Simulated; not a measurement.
# Mn2W in the C11b ordering: electron–phonon coupling and resistivity

Wanted: the electron–phonon coupling λ, α²F(ω) and the phonon-limited resistivity of Mn2W in the C11b ordering, on meshes from cheap to dear.

Program: an electronic-structure code. Level of theory: DFT PBE, scalar-relativistic, plane waves, PAW. Results are calculated unless marked as measured.

This is a report of a sequence of runs, with most program output left out.

The structure was built from a prototype and need not be the compound's stable phase.

### Step 1. Starting point

The structure is tetragonal, space group I4/mmm (No. 139). Conventional cell: a = 2.992 Å, b = 2.992 Å, c = 8.976 Å, α = 90.00°, β = 90.00°, γ = 90.00°. Nearest to W lie 8 Mn at 2.59 Å. Nearest to Mn lie 4 W at 2.59 Å and 4 Mn at 2.59 Å. Farther neighbours are not listed.

As a file:

```cif
data_structure
_symmetry_space_group_name_H-M 'I4/mmm'
_symmetry_Int_Tables_number 139
_cell_length_a 2.9920
_cell_length_b 2.9920
_cell_length_c 8.9760
_cell_angle_alpha 90.000
_cell_angle_beta 90.000
_cell_angle_gamma 90.000
_cell_volume 80.35
loop_
_atom_site_label
_atom_site_type_symbol
_atom_site_symmetry_multiplicity
_atom_site_Wyckoff_symbol
_atom_site_fract_x
_atom_site_fract_y
_atom_site_fract_z
_atom_site_occupancy
W1 W 2 a 0.00000 0.00000 0.00000 1
Mn1 Mn 4 e 0.00000 0.00000 0.33333 1
```

### Step 2. Relaxing cell and atoms

Lattice constant and positions set the bands and the force constants, so the cell is relaxed first.

input.yaml

```yaml
crystal:
  lattice:
    - [2.99201, 0.0, 0.0]
    - [0.0, 2.99201, 0.0]
    - [1.496, 1.496, 4.48801]
  atoms:
    - { symbol: W, position: [0.0, 0.0, 0.0], spin: -0.38 }
    - { symbol: Mn, position: [0.66666667, 0.66666667, 0.66666667], spin: 1.66 }
    - { symbol: Mn, position: [0.33333333, 0.33333333, 0.33333333], spin: 1.66 }
kpoints:
  mp_grid: { grid: [10, 10, 10] }
hamiltonian:
  xc: pbe
scf:
  occupations: { method: gaussian, width: 0.1 }
output:
  forces: true
  stress: true
  eigenvalues: true
  populations: true
magnetization:
  spin_polarized: true
relax:
  adjacent_minimum: "off"
  f_tol: 0.005
  max_steps: 80
  cell: { stress_tol: 0.05 }
```

Command:

```console
$ dft run input.yaml --threads 4 --pin off --max-ram 8192MiB --backend cpu --events-out ev --progress --plain --runs-dir out
```

Wall time 26 s (4 threads of Arm Neoverse V2, shared host); peak memory 0.51 GiB; 96 s of CPU time.

Relaxation path:

```
step  energy less that of the first step (eV)  largest force component (eV/Å)  pressure (GPa)  volume (Å³)
   1                                   0.0000                          0.0383           -6.41        40.18
   2                                  -0.0288                          0.1381            2.68        38.64
   3                                  -0.0329                          0.0359            0.04        39.03
   4                                  -0.0331                          0.0152           -0.05        39.04
   5                                  -0.0332                          0.0034           -0.01        39.02
  6*                                  -0.0327                          0.0035           -0.01        39.02
```

Relaxation steps marked * repeat the geometry before them on a plane-wave basis chosen anew for their cell, so energy and pressure can jump there.

Forces are held to the 16 operations that the run works with; a distortion that breaks them can't arise in this run.

```
conventional cell, symmetrised  before  after  change
                         a (Å)   2.992  2.997  +0.2 %
                         b (Å)   2.992  2.997  +0.2 %
                         c (Å)   8.976  8.691  -3.2 %
              volume (Å³/atom)   13.39  13.01  -2.9 %
```

The relaxed structure:

```xyz
3
Lattice="2.9967 0.0000 0.0000 0.0000 2.9967 0.0000 1.4984 1.4984 4.3454" Properties=species:S:1:pos:R:3 pbc="T T T"
W     0.0000    0.0000    0.0000
Mn    2.9967    2.9967    2.8918
Mn    1.4984    1.4984    1.4535
```

Numbers from this step:

```yaml
magnetization: 2.534 μB
absolute_magnetization: 3.460 μB
site_moments: -0.2957, 1.479, 1.479 μB
pressure: -0.01276 GPa
volume_per_atom: 13.01 Å³
metallic_on_mesh: yes
gap_on_the_k_mesh: 0 eV
```

The largest force is now 0.0035 eV/Å and the largest stress component 0.016 GPa.

### Step 3. Relaxing tightly for phonons

Residual forces and stress shift phonon frequencies, so the cell is relaxed again, with tight thresholds and the mesh and smearing of this input.

input.yaml

```yaml
crystal:
  lattice:
    - [2.9967367361, 0.0, 1.6693e-06]
    - [0.0, 2.9967367361, 1.6693e-06]
    - [1.4983659475, 1.4983659475, 4.3453853041]
  atoms:
    - { symbol: W, position: [0.0, 0.0, 0.0], spin: -0.33 }
    - { symbol: Mn, position: [0.6672515365, 0.6672515365, 0.665496927], spin: 1.63 }
    - { symbol: Mn, position: [0.3327484635, 0.3327484635, 0.334503073], spin: 1.63 }
kpoints:
  mp_grid: { grid: [10, 10, 10] }
hamiltonian:
  xc: pbe
scf:
  occupations: { method: gaussian, width: 0.15 }
output:
  forces: true
  stress: true
  eigenvalues: true
  populations: true
  write_density: true
  write_potential: true
  elf: true
  volumetric_format: npy
magnetization:
  spin_polarized: true
relax:
  adjacent_minimum: "off"
  f_tol: 0.001
  max_steps: 60
  cell: { stress_tol: 0.01 }
```

The job ended after 21 s (4 threads; peak memory 0.51 GiB; 80 s of CPU time).

Little changed from the start: no atom moved by 0.005 Å and no cell edge by 0.1 %.

Numbers from this step:

```
magnetization          : 2.494 μB
absolute magnetization : 3.388 μB
site moments           : -0.2844, 1.451, 1.451 μB
pressure               : 0.002049 GPa
volume per atom        : 13.00 Å³
```

Spin density in the ac plane of the conventional cell at fractional y = 0.000, with atoms of W and Mn within 0.2 Å of it.

Ten even steps from '0' (-0.1 e/Å³) to '9' (2.7 e/Å³), each cell a mean:
```
00000000000000
00000000000000
00000000000000
00000000000000
00000000000000
00000000000000
43100000000013
97310000000147
75210000000125
21000000000011
00000000000000
00000000000000
00000000000000
00000000000000
42100000000013
97310000000147
75210000000136
21000000000011
00000000000000
00000000000000
00000000000000
00000000000000
00000000000000
00000000000000
```
Columns run along a (3.0 Å), rows up along c (8.7 Å), edges of the conventional cell, whose origin can differ from the input's. Atoms in or near the plane, at fractional coordinates: W at (0.00, 0.00), Mn at (0.00, 0.33), Mn at (0.00, 0.67).

Valence density in the ac plane of the conventional cell at fractional y = 0.000, with atoms of W and Mn within 0.2 Å of it. It is the smooth field of the valence electrons, not physical close to the nuclei.

Ten steps, logarithmic in the rise over the least value, from '_' (0 e/Å³) to '@' (24 e/Å³), each cell a mean:
```
******++::..______..--++****
++++==--....______..::--==++
::::....______________....::
____________________________
____________________________
--::::..______________..::--
####++--..__________..==**##
@@@@##==::__________::++%%@@
@@%%##==..__________::++##%%
++++==::..__________..::==++
......________________......
____________________________
____________________________
----::..____________....::--
####++--..__________..==**##
@@@@##==::__________::++%%@@
@@%%##==..__________::++##%%
**++==::____________..::==++
......__________________....
____________________________
....______________________..
==----::..__________..::----
****++==::..______..::==++**
******++--..______..--++****
```
Columns run along a (3.0 Å), rows up along c (8.7 Å), edges of the conventional cell, whose origin can differ from the input's. Atoms in or near the plane, at fractional coordinates: W at (0.00, 0.00), Mn at (0.00, 0.33), Mn at (0.00, 0.67).

ELF in the ac plane of the conventional cell at fractional y = 0.000, with atoms of W and Mn within 0.2 Å of it. It is the smooth field of the valence electrons, not physical close to the nuclei.

Values, 24 rows by 14 columns, each cell a mean:
```
0.38 0.52 0.66 0.56 0.31 0.22 0.30 0.37 0.28 0.22 0.36 0.61 0.64 0.48
0.62 0.60 0.52 0.36 0.25 0.30 0.40 0.44 0.38 0.28 0.27 0.40 0.54 0.60
0.27 0.26 0.25 0.27 0.34 0.40 0.44 0.46 0.44 0.39 0.32 0.27 0.26 0.27
0.30 0.32 0.36 0.40 0.43 0.42 0.41 0.40 0.41 0.42 0.42 0.39 0.35 0.32
0.27 0.28 0.32 0.36 0.39 0.40 0.38 0.38 0.39 0.40 0.39 0.36 0.31 0.28
0.24 0.23 0.21 0.21 0.25 0.32 0.37 0.39 0.37 0.31 0.24 0.20 0.21 0.23
0.64 0.59 0.45 0.26 0.16 0.21 0.33 0.38 0.31 0.19 0.16 0.28 0.47 0.60
0.86 0.80 0.63 0.34 0.15 0.17 0.29 0.36 0.27 0.15 0.18 0.41 0.67 0.82
0.78 0.72 0.56 0.31 0.18 0.23 0.36 0.42 0.33 0.21 0.20 0.37 0.60 0.74
0.41 0.37 0.29 0.23 0.26 0.36 0.44 0.47 0.43 0.34 0.25 0.25 0.32 0.39
0.15 0.17 0.22 0.32 0.41 0.44 0.43 0.43 0.43 0.43 0.38 0.29 0.21 0.17
0.31 0.34 0.40 0.45 0.45 0.41 0.37 0.35 0.38 0.42 0.46 0.44 0.39 0.34
0.22 0.25 0.32 0.40 0.44 0.43 0.40 0.39 0.41 0.44 0.44 0.39 0.31 0.24
0.21 0.21 0.21 0.25 0.34 0.41 0.45 0.45 0.45 0.41 0.32 0.23 0.20 0.21
0.62 0.56 0.43 0.27 0.22 0.30 0.41 0.45 0.39 0.28 0.20 0.29 0.45 0.57
0.86 0.79 0.62 0.34 0.16 0.19 0.31 0.38 0.29 0.17 0.19 0.41 0.66 0.82
0.80 0.74 0.57 0.31 0.15 0.18 0.30 0.37 0.28 0.17 0.18 0.38 0.61 0.75
0.44 0.40 0.30 0.20 0.18 0.26 0.35 0.38 0.33 0.24 0.18 0.23 0.33 0.42
0.20 0.20 0.22 0.27 0.33 0.37 0.38 0.38 0.38 0.36 0.31 0.25 0.22 0.20
0.33 0.35 0.38 0.42 0.43 0.41 0.39 0.38 0.39 0.42 0.43 0.41 0.37 0.34
0.24 0.26 0.29 0.34 0.39 0.42 0.43 0.43 0.43 0.42 0.39 0.33 0.28 0.25
0.43 0.40 0.34 0.28 0.28 0.36 0.43 0.46 0.42 0.34 0.27 0.28 0.35 0.41
0.61 0.64 0.64 0.47 0.28 0.25 0.35 0.41 0.33 0.24 0.30 0.53 0.65 0.64
0.14 0.34 0.60 0.59 0.33 0.20 0.27 0.33 0.25 0.20 0.40 0.62 0.57 0.28
```
Columns run along a (3.0 Å), rows up along c (8.7 Å), edges of the conventional cell, whose origin can differ from the input's. Atoms in or near the plane, at fractional coordinates: W at (0.00, 0.00), Mn at (0.00, 0.33), Mn at (0.00, 0.67).

The largest force is now 2.5e-4 eV/Å and the largest stress component 0.0049 GPa, small enough for phonons.

### Step 4. Phonons by linear response: q 2×2×2, k 6×6×6

Couplings are defined for a stable lattice alone, so phonons come first.

input.yaml

```yaml
crystal:
  lattice:
    - [2.9970298411, 0.0, 1.6695e-06]
    - [0.0, 2.9970298411, 1.6695e-06]
    - [1.4985125024, 1.4985125024, 4.3410474188]
  atoms:
    - { symbol: W, position: [0.0, 0.0, 0.0], spin: -0.31 }
    - { symbol: Mn, position: [0.6674296425, 0.6674296425, 0.6651407149], spin: 1.6 }
    - { symbol: Mn, position: [0.3325703575, 0.3325703575, 0.3348592851], spin: 1.6 }
kpoints:
  mp_grid: { grid: [6, 6, 6] }
hamiltonian:
  xc: pbe
scf:
  occupations: { method: gaussian, width: 0.15 }
output:
  eigenvalues: true
  populations: true
magnetization:
  spin_polarized: true
phonons:
  method: dfpt
  qmesh: [2, 2, 2]
  temperatures: { t_max: 1000, t_step: 50 }
  qpath:
    path:
      - [[0.0, 0.0, 0.0], [0.5, 0.5, 0.5], [0.5, 0.5, 0.75], [0.5, 0.0, 0.5], [0.0, 0.0, 0.0], [0.0, 0.0, 0.5], [0.4404196, 0.0, 0.7202098]]
      - [[0.5595804, 0.0, 0.2797902], [0.0, 0.0, 0.0]]
      - [[0.5, 0.5, 0.5], [0.5595804, 0.4404196, 0.5]]
      - [[0.4404196, 0.4404196, 0.9404196], [0.0, 0.0, 0.5]]
    npoints: 10
```

Wall time 2 min (4 threads); peak memory 1.1 GiB; 7.6 min of CPU time.

This step gave:

```
magnetization                                                                  : 2.495 μB
absolute magnetization                                                         : 3.350 μB
site moments                                                                   : -0.2762, 1.441, 1.441 μB
zero point energy                                                              : 0.08803 eV/cell
share of imaginary modes in the plain interpolation between solved wavevectors : 0
highest frequency, solved or plainly interpolated                              : 252.5 cm⁻¹
Debye temperature (second moment)                                              : 310 K
```

Solved on the 2×2×2 mesh alone; all other wavevectors are interpolated. Phonon branches along the path, in cm⁻¹:

```csv
point,branch 1,branch 2,branch 3,branch 4,branch 5,branch 6,branch 7,branch 8,branch 9
Γ,0,0,0,166,170,170,188,188,234
halfway,74,88,115,134,166,187,201,222,237
X,98,125,152,154,194,205,210,220,238
halfway,103,126,135,170,193,198,211,225,236
P,117,117,126,186,186,192,212,232,232
halfway,84,111,139,148,160,179,208,232,242
N,30,110,128,131,151,154,186,236,252
halfway,63,79,115,128,156,157,175,226,241
Γ,0,0,0,166,170,170,188,188,234
halfway,48,48,92,156,156,176,176,176,230
M,86,86,128,128,135,164,164,190,221
halfway,70,92,107,133,163,163,170,214,226
S,32,108,112,148,150,154,184,241,244
jump to S0,32,108,112,148,150,154,184,241,244
halfway,66,85,113,129,153,157,175,233,242
Γ,0,0,0,166,170,170,188,188,234
jump to X,98,125,152,154,194,205,210,220,238
halfway,99,125,152,154,192,200,214,222,237
R,101,124,151,153,187,192,218,225,236
jump to G,101,124,151,153,187,192,218,225,236
halfway,82,113,121,134,138,171,202,215,230
M,86,86,128,128,135,164,164,190,221
```

Lowest modes at the softest wavevector of the mesh. The modes at q = (0.000, 0.500, 0.500) (shares of kinetic energy by element, %):

| mode | frequency (cm⁻¹) | W % | Mn % |
| --- | --- | --- | --- |
| 1 | 29.5 | 49 | 51 |
| 2 | 110.4 | 100 | 0 |
| 3 | 127.6 | 47 | 53 |
| 4 | 131.0 | 0 | 100 |
| 5 | 150.6 | 0 | 100 |
| 6 | 154.1 | 0 | 100 |

Displacements in mode 1 (29.5 cm⁻¹), the largest set to 1, in the home cell:
```
W1  0.00 0.07 0.85
Mn2 0.00 1.00 0.50
Mn3 0.00 1.00 0.50
```

Displacements in mode 2 (110.4 cm⁻¹), the largest set to 1, in the home cell:
```
W1  1.00 0.00 0.00
Mn2 0.06 0.00 0.00
Mn3 0.06 0.00 0.00
```

Among the solved wavevectors the lowest mode, translations apart, is 29.5 cm⁻¹, so these are real on this k mesh.

### Step 5. Resistivity: q 2×2×2, k 6×6×6, scattering 8×8×8

The cheapest meshes give a first estimate and the cost of a run.

Edit input.yaml of step 4 so:

```diff
@@ -31 +31,5 @@
     npoints: 10
+  electrical_resistivity:
+    mesh: [8, 8, 8]
+    temperatures: [20.0, 50.0, 77.0, 100.0, 150.0, 200.0, 300.0, 400.0, 600.0, 800.0]
+  electron_occupations: "off"
```

It took 4.1 min on 4 threads; peak memory 1.1 GiB; 15 min of CPU time.

Numbers from this step:

```yaml
resistivity_at_300_k: 38.18 μΩ cm, mean of the axes
resistivity_times_mean_free_path: 7.158, 7.158, 7.496 × 10⁻¹⁶ Ω m² (xx, yy, zz)
coupling_constant_lambda_spin_up: 3.667
coupling_constant_lambda_spin_down: 0.5998
log_mean_phonon_energy_omega_log_spin_up: 11.66 meV
log_mean_phonon_energy_omega_log_spin_down: 14.09 meV
density_of_states_at_the_fermi_level_spin_up: 4.992 states/eV a spin and cell
density_of_states_at_the_fermi_level_spin_down: 0.6941 states/eV a spin and cell
transport_coupling_constant_lambda_tr_spin_up: 3.484, 3.484, 3.492 (xx, yy, zz)
transport_coupling_constant_lambda_tr_spin_down: 0.5862, 0.5862, 0.6129 (xx, yy, zz)
drude_plasma_energy_spin_up: 2.885, 2.885, 2.966 eV (xx, yy, zz)
drude_plasma_energy_spin_down: 3.953, 3.953, 3.942 eV (xx, yy, zz)
```

Some points of the scattering mesh along the symmetry lines, up to three branches each (those of largest λ), at most 39 rows; the frequencies are those of the scattering step, which can differ from the solved and plainly interpolated ones; single rows converge slowly. Mode couplings:

```
   q1   q2     q3  branch  ħω (meV)    λ_q  half width (meV)
  0.5  0.5    0.5       1     12.14  0.504             0.663
  0.5  0.5    0.5       3     18.87    0.4              1.27
  0.5  0.5    0.5       8     27.32  0.282              1.88
  0.5    0    0.5       1      3.66   11.5              1.37
  0.5    0    0.5       3     15.82  0.359             0.803
  0.5    0    0.5       4     16.25   0.45              1.06
0.125    0  0.125       1      4.59  0.427            0.0802
0.125    0  0.125       3      8.44  0.433             0.275
0.125    0  0.125       4     17.82  0.734              2.08
    0    0  0.375       6      20.8   0.65              2.51
    0    0  0.375       7      20.8   0.65              2.51
    0    0  0.375       8     22.95  0.423              1.99
    0    0    0.5       6     20.38  0.832              3.09
    0    0    0.5       7     20.38  0.832              3.09
    0    0    0.5       8     23.51  0.412              2.04
```

By its own test the run is not converged in the mesh. λ = 3.29 and 38.2 μΩ cm at 300 K. The run's own test puts 153 % between its two finest meshes on the component of the resistivity at 300 K that moves most, so it is not converged. By the run's own test λ of one spin channel moves by 12 % between its two finest scattering meshes.

[end of part 1 of 2]

[Logs are printed without paths, hosts, clocks, repeated set-up lines and the standing remarks that a program may print on its own settings, such as how far it seeks lower states.]

[Hosts, paths, dates, database ids (printed as entryN), source tags and the programs' standing remarks are cut or masked in the printed files.]
